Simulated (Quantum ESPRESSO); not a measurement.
# CrO2: valence-band photoemission, part 9 of 22

Aim: the valence spectrum of CrO2 from He I to hard X-rays, and which orbitals make each feature.

Quantum ESPRESSO 7.5; DFT, LDA, plane waves, ultrasoft GBRV pseudopotentials, scalar-relativistic (the session's first sound run).

So far. Step 5 (The base run: bands): Of the bands kept, 3 cross the Fermi level on this path, both spins counted. Step 9 (With a Hubbard U: bands): Of the bands kept, 3 cross the Fermi level on this path, both spins counted.

### 10. Antiparallel moments: self-consistent run

Level of this step: DFT, LDA+U, plane waves, ultrasoft GBRV pseudopotentials, scalar-relativistic (Quantum ESPRESSO).

The spectrum can hang on the magnetic order, so an antiparallel start is tried.

Input file scf.in:

```
&control
  calculation = 'scf'
  prefix = 'pes'
  outdir = './tmp'
  pseudo_dir = './pp'
  tprnfor = .true.
  tstress = .true.
/
&system
  ibrav = 0
  nat = 6
  ntyp = 3
  ecutwfc = 40.0
  ecutrho = 200.0
  occupations = 'smearing'
  nbnd = 44
  smearing = 'fd'
  degauss = 0.00147
  nspin = 2
  starting_magnetization(1) = 0.214
  starting_magnetization(2) = -0.214
/
&electrons
  conv_thr = 3.6e-08
  mixing_beta = 0.3
  electron_maxstep = 120
/
ATOMIC_SPECIES
Cr 51.9961 cr_lda_v1.5.uspp.F.UPF
Cr1 51.9961 cr_lda_v1.5.uspp.F.UPF
O 15.9990 o_lda_v1.2.uspp.F.UPF
CELL_PARAMETERS angstrom
 4.421000000 0.000000000 0.000000000
 0.000000000 4.421000000 0.000000000
 0.000000000 0.000000000 2.917000000
ATOMIC_POSITIONS crystal
Cr 0.500000000 0.500000000 0.500000000
Cr1 0.000000000 0.000000000 0.000000000
O 0.801000000 0.199000000 0.500000000
O 0.699000000 0.699000000 0.000000000
O 0.199000000 0.801000000 0.500000000
O 0.301000000 0.301000000 0.000000000
K_POINTS automatic
6 6 8 0 0 0
HUBBARD (ortho-atomic)
U Cr-3d 3.7
U Cr1-3d 3.7
```

Run with:

```sh
$ OMP_NUM_THREADS=1 mpirun -n 4 pw.x -nk 4 -in scf.in > scf.out
```

Log:

```text
[banner, memory and clock lines left out]
Program PWSCF v.7.5 starts

          URL

     Message from routine setup:
     using ibrav=0 with symmetry is DISCOURAGED, use correct ibrav instead

     G-vector sticks info

     bravais-lattice index     =            0
     lattice parameter (alat)  =       8.3545  a.u.
     unit-cell volume          =     384.7460 (a.u.)^3
     number of atoms/cell      =            6
     number of atomic types    =            3
     number of electrons       =        52.00
     number of Kohn-Sham states=           44
     kinetic-energy cutoff     =      40.0000  Ry
     charge density cutoff     =     200.0000  Ry
     scf convergence threshold =      3.6E-08
     mixing beta               =       0.3000
     number of iterations used =            8  plain     mixing
     Exchange-correlation= SLA  PZ   NOGX NOGC
                           (   1   1   0   0   0   0   0)
     Hubbard projectors: ortho-atomic
     Hubbard parameters of DFT+U (Dudarev formulation) in eV:
     U(Cr-3d) =  3.7000
     U(Cr1-3d) =  3.7000

     Internal variables: lda_plus_u =T, lda_plus_u_kind = 0

     Internal variables: orbital_resolved =F, hub_pot_fix =F, apply_U = F

     celldm(1)=   8.354479  celldm(2)=   0.000000  celldm(3)=   0.000000
     celldm(4)=   0.000000  celldm(5)=   0.000000  celldm(6)=   0.000000

     crystal axes: (cart. coord. in units of alat)
               a(1) = (   1.000000   0.000000   0.000000 )
               a(2) = (   0.000000   1.000000   0.000000 )
               a(3) = (   0.000000   0.000000   0.659805 )

     reciprocal axes: (cart. coord. in units 2 pi/alat)
               b(1) = (  1.000000  0.000000  0.000000 )
               b(2) = (  0.000000  1.000000  0.000000 )
               b(3) = (  0.000000  0.000000  1.515598 )

     PseudoPot. # 1 for Cr read from file:
     ./pp/cr_lda_v1.5.uspp.F.UPF
     Pseudo is Ultrasoft + core correction, Zval = 14.0
     Generated by new atomic code, or converted to UPF format
     Using radial grid of  857 points,  6 beta functions with:
                l(1) =   0
                l(2) =   0
                l(3) =   1
                l(4) =   1
                l(5) =   2
                l(6) =   2
     Q(r) pseudized with  8 coefficients,  rinner =    0.950   0.950   0.950
                                                       0.950   0.950

     PseudoPot. # 2 for Cr read from file:
     ./pp/cr_lda_v1.5.uspp.F.UPF
     Pseudo is Ultrasoft + core correction, Zval = 14.0
     Generated by new atomic code, or converted to UPF format
     Using radial grid of  857 points,  6 beta functions with:
                l(1) =   0
                l(2) =   0
                l(3) =   1
                l(4) =   1
                l(5) =   2
                l(6) =   2
     Q(r) pseudized with  8 coefficients,  rinner =    0.950   0.950   0.950
                                                       0.950   0.950

     PseudoPot. # 3 for O  read from file:
     ./pp/o_lda_v1.2.uspp.F.UPF
     Pseudo is Ultrasoft + core correction, Zval =  6.0
     Generated by new atomic code, or converted to UPF format
     Using radial grid of  737 points,  5 beta functions with:
                l(1) =   0
                l(2) =   0
                l(3) =   1
                l(4) =   1
                l(5) =   2
     Q(r) pseudized with  8 coefficients,  rinner =    0.900   0.900   0.900
                                                       0.900   0.900

     atomic species   valence    mass     pseudopotential
     Cr               14.00    51.99610     Cr( 1.00)
     Cr1              14.00    51.99610     Cr( 1.00)
     O                 6.00    15.99900     O ( 1.00)

     Starting magnetic structure
     atomic species   magnetization
     Cr              0.214
     Cr1            -0.214
     O               0.000

      8 Sym. Ops., with inversion, found

   Cartesian axes

     site n.     atom                  positions (alat units)
         1        Cr     tau(   1) = (   0.5000000   0.5000000   0.3299027  )
         2        Cr1    tau(   2) = (   0.0000000   0.0000000   0.0000000  )
         3        O      tau(   3) = (   0.8010000   0.1990000   0.3299027  )
         4        O      tau(   4) = (   0.6990000   0.6990000   0.0000000  )
         5        O      tau(   5) = (   0.1990000   0.8010000   0.3299027  )
         6        O      tau(   6) = (   0.3010000   0.3010000   0.0000000  )

     number of k points=    65  Fermi-Dirac smearing, width (Ry)=  0.0015
                       cart. coord. in units 2pi/alat
        k(    1) = (   0.0000000   0.0000000   0.0000000), wk =   0.0034722
        k(    2) = (   0.0000000   0.0000000   0.1894498), wk =   0.0069444
        k(    3) = (   0.0000000   0.0000000   0.3788996), wk =   0.0069444
        k(    4) = (   0.0000000   0.0000000   0.5683493), wk =   0.0069444
        k(    5) = (   0.0000000   0.0000000  -0.7577991), wk =   0.0034722
        k(    6) = (   0.0000000   0.1666667   0.0000000), wk =   0.0138889
        k(    7) = (   0.0000000   0.1666667   0.1894498), wk =   0.0277778
        k(    8) = (   0.0000000   0.1666667   0.3788996), wk =   0.0277778
        k(    9) = (   0.0000000   0.1666667   0.5683493), wk =   0.0277778
        k(   10) = (   0.0000000   0.1666667  -0.7577991), wk =   0.0138889
        k(   11) = (   0.0000000   0.3333333   0.0000000), wk =   0.0138889
        k(   12) = (   0.0000000   0.3333333   0.1894498), wk =   0.0277778
        k(   13) = (   0.0000000   0.3333333   0.3788996), wk =   0.0277778
        k(   14) = (   0.0000000   0.3333333   0.5683493), wk =   0.0277778
        k(   15) = (   0.0000000   0.3333333  -0.7577991), wk =   0.0138889
        k(   16) = (   0.0000000  -0.5000000   0.0000000), wk =   0.0069444
[...]
k(   58) = (  -0.1666667   0.3333333  -0.3788996), wk =   0.0277778
        k(   59) = (  -0.1666667   0.3333333  -0.5683493), wk =   0.0277778
        k(   60) = (  -0.1666667   0.3333333   0.7577991), wk =   0.0138889
        k(   61) = (  -0.3333333   0.3333333   0.0000000), wk =   0.0069444
        k(   62) = (  -0.3333333   0.3333333  -0.1894498), wk =   0.0138889
        k(   63) = (  -0.3333333   0.3333333  -0.3788996), wk =   0.0138889
        k(   64) = (  -0.3333333   0.3333333  -0.5683493), wk =   0.0138889
        k(   65) = (  -0.3333333   0.3333333   0.7577991), wk =   0.0069444

     Dense  grid:    18381 G-vectors     FFT dimensions: (  40,  40,  25)

     Smooth grid:    13155 G-vectors     FFT dimensions: (  36,  36,  24)

[...]
iteration #  8     ecut=    40.00 Ry     beta= 0.30
     Davidson diagonalization with overlap
     ethr =  2.06E-06,  avg # of iterations =  2.1

     negative rho (up, down):  3.057E-03 3.600E-03

     total energy              =    -479.91793430 Ry
     estimated scf accuracy    <       0.00096072 Ry

     total magnetization       =     0.02 Bohr mag/cell
     absolute magnetization    =     4.62 Bohr mag/cell

     iteration #  9     ecut=    40.00 Ry     beta= 0.30
     Davidson diagonalization with overlap
     ethr =  1.85E-06,  avg # of iterations =  1.1

     negative rho (up, down):  3.043E-03 3.576E-03

     total energy              =    -479.91899160 Ry
     estimated scf accuracy    <       0.00049455 Ry

     total magnetization       =    -0.00 Bohr mag/cell
     absolute magnetization    =     4.54 Bohr mag/cell

     iteration # 10     ecut=    40.00 Ry     beta= 0.30
     Davidson diagonalization with overlap
     ethr =  9.51E-07,  avg # of iterations =  1.0

     negative rho (up, down):  2.996E-03 3.492E-03

     total energy              =    -479.91783535 Ry
     estimated scf accuracy    <       0.00034901 Ry

     total magnetization       =    -0.00 Bohr mag/cell
     absolute magnetization    =     4.52 Bohr mag/cell

     iteration # 11     ecut=    40.00 Ry     beta= 0.30
     Davidson diagonalization with overlap
     ethr =  6.71E-07,  avg # of iterations =  2.1

     negative rho (up, down):  3.011E-03 3.518E-03

     total energy              =    -479.91956941 Ry
     estimated scf accuracy    <       0.00015918 Ry

     total magnetization       =    -0.00 Bohr mag/cell
     absolute magnetization    =     4.41 Bohr mag/cell

     iteration # 12     ecut=    40.00 Ry     beta= 0.30
     Davidson diagonalization with overlap
     ethr =  3.06E-07,  avg # of iterations =  1.0

     negative rho (up, down):  3.016E-03 3.527E-03

     total energy              =    -479.91962972 Ry
     estimated scf accuracy    <       0.00004992 Ry

     total magnetization       =     0.00 Bohr mag/cell
     absolute magnetization    =     4.44 Bohr mag/cell

     iteration # 13     ecut=    40.00 Ry     beta= 0.30
     Davidson diagonalization with overlap
     ethr =  9.60E-08,  avg # of iterations =  2.0

     negative rho (up, down):  3.006E-03 3.509E-03

     total energy              =    -479.91963188 Ry
     estimated scf accuracy    <       0.00002997 Ry

     total magnetization       =     0.00 Bohr mag/cell
     absolute magnetization    =     4.45 Bohr mag/cell

     iteration # 14     ecut=    40.00 Ry     beta= 0.30
     Davidson diagonalization with overlap
     ethr =  5.76E-08,  avg # of iterations =  2.0

     negative rho (up, down):  3.005E-03 3.507E-03

     total energy              =    -479.91970311 Ry
     estimated scf accuracy    <       0.00000038 Ry

     total magnetization       =     0.00 Bohr mag/cell
     absolute magnetization    =     4.43 Bohr mag/cell

     iteration # 15     ecut=    40.00 Ry     beta= 0.30
     Davidson diagonalization with overlap
     ethr =  7.31E-10,  avg # of iterations =  2.0

     negative rho (up, down):  3.005E-03 3.508E-03

     total energy              =    -479.91970317 Ry
     estimated scf accuracy    <       0.00000016 Ry

     total magnetization       =     0.00 Bohr mag/cell
     absolute magnetization    =     4.43 Bohr mag/cell

     iteration # 16     ecut=    40.00 Ry     beta= 0.30
     Davidson diagonalization with overlap
     ethr =  3.15E-10,  avg # of iterations =  2.0

     negative rho (up, down):  3.005E-03 3.507E-03

     total energy              =    -479.91970346 Ry
     estimated scf accuracy    <       0.00000005 Ry

     total magnetization       =     0.00 Bohr mag/cell
     absolute magnetization    =     4.43 Bohr mag/cell

     iteration # 17     ecut=    40.00 Ry     beta= 0.30
     Davidson diagonalization with overlap
     ethr =  8.69E-11,  avg # of iterations =  2.0

     negative rho (up, down):  3.005E-03 3.507E-03

     Magnetic moment per site  (integrated on atomic sphere of radius R)
     atom   1 (R=0.176)  charge= 10.5036  magn=  1.7265
     atom   2 (R=0.176)  charge= 10.5016  magn= -1.7254
     atom   3 (R=0.176)  charge=  5.2100  magn= -0.0111
     atom   4 (R=0.176)  charge=  5.2085  magn=  0.0109
     atom   5 (R=0.176)  charge=  5.2100  magn= -0.0111
     atom   6 (R=0.176)  charge=  5.2085  magn=  0.0109

     End of self-consistent calculation

     =================== HUBBARD OCCUPATIONS ===================
     ------------------------ ATOM    1 ------------------------
     Tr[ns(  1)] (up, down, total) =   3.07881  0.95324  4.03206
     Atomic magnetic moment for atom   1 =   2.12557
     SPIN  1
     eigenvalues:
[...]
eigenvectors (columns):
[...]
occupation matrix ns (before diag.):
[...]
SPIN  2
     eigenvalues:
[...]
eigenvectors (columns):
[...]
occupation matrix ns (before diag.):
[...]
------------------------ ATOM    2 ------------------------
     Tr[ns(  2)] (up, down, total) =   0.95359  3.07839  4.03198
     Atomic magnetic moment for atom   2 =  -2.12480
     SPIN  1
     eigenvalues:
[...]
eigenvectors (columns):
[...]
occupation matrix ns (before diag.):
[...]
SPIN  2
     eigenvalues:
[...]
eigenvectors (columns):
[...]
-0.000  0.707  0.000  0.707  0.000
       1.000  0.000 -0.000  0.000 -0.000
       0.000 -0.000  0.812 -0.000  0.584
     occupation matrix ns (before diag.):
       0.783 -0.000 -0.000 -0.000  0.286
      -0.000  0.669  0.300  0.000  0.000
      -0.000  0.300  0.669  0.000  0.000
      -0.000  0.000  0.000  0.367 -0.000
       0.286  0.000  0.000 -0.000  0.591

     Number of occupied Hubbard levels =    8.0640

     Number of k-points >= 100: set verbosity='high' to print the bands.

     the Fermi energy is    10.1036 ev

!    total energy              =    -479.91970354 Ry
     estimated scf accuracy    <       0.00000002 Ry
     smearing contrib. (-TS)   =      -0.00010175 Ry
     internal energy E=F+TS    =    -479.91960179 Ry

     The total energy is F=E-TS. E is the sum of the following terms:
     one-electron contribution =    -202.73869830 Ry
     hartree contribution      =     126.89927592 Ry
     xc contribution           =     -72.84484377 Ry
     ewald contribution        =    -331.63635338 Ry
     Hubbard energy            =       0.40101773 Ry

     total magnetization       =     0.00 Bohr mag/cell
     absolute magnetization    =     4.43 Bohr mag/cell

     convergence has been achieved in  17 iterations

     negative rho (up, down):  3.005E-03 3.507E-03

     Forces acting on atoms (cartesian axes, Ry/au):

     atom    1 type  1   force =     0.00000000    0.00000000    0.00000000
     atom    2 type  2   force =     0.00000000    0.00000000    0.00000000
     atom    3 type  3   force =    -0.00611164    0.00611164    0.00000000
     atom    4 type  3   force =     0.00614147    0.00614147    0.00000000
     atom    5 type  3   force =     0.00611164   -0.00611164    0.00000000
     atom    6 type  3   force =    -0.00614147   -0.00614147    0.00000000

     Total force =     0.017329     Total SCF correction =     0.000080

     Computing stress (Cartesian axis) and pressure

     negative rho (up, down):  3.005E-03 3.507E-03
          total   stress  (Ry/bohr**3)                   (kbar)     P=      -68.30
  -0.00051791  -0.00000015   0.00000000          -76.19       -0.02        0.00
  -0.00000015  -0.00051791   0.00000000           -0.02      -76.19        0.00
   0.00000000   0.00000000  -0.00035709            0.00        0.00      -52.53

     XML data file, charge density, pseudopotentials, collected wavefunctions

                                        0.00s GPU  (    1738 calls)

     Hubbard U routines
```

The job ended after 78 s (4 MPI ranks of Arm Neoverse V1, shared host; 5.2 min of CPU time).

This step gave:

* free energy: -6529.6402 eV
* Fermi energy: 10.10 eV
* pressure: -6.83 GPa
* absolute magnetization: 4.43 μB
* site moments: 1.726, -1.725, -0.0111, 0.0109, -0.0111, 0.0109 μB

The cell carries a net spin moment of 0.00 μB and an absolute one of 4.43 μB, so the moments cancel.

(Part 9 of 22 ends here.)

[Logs are printed without paths, hosts, clocks, repeated set-up lines and the standing remarks that a program may print on its own settings, such as how far it seeks lower states.]

[Hosts, paths, dates, database ids (printed as entryN), source tags and the programs' standing remarks are cut or masked in the printed files.]

[Maps of the electrostatic potential energy from the unnamed code leave out the sawtooth potential of an applied field or a dipole correction, so their vacuum need not be flat; work functions include it.]

[Peak lists hold at most the 14 tallest peaks of each spectrum; further lines can be left out.]
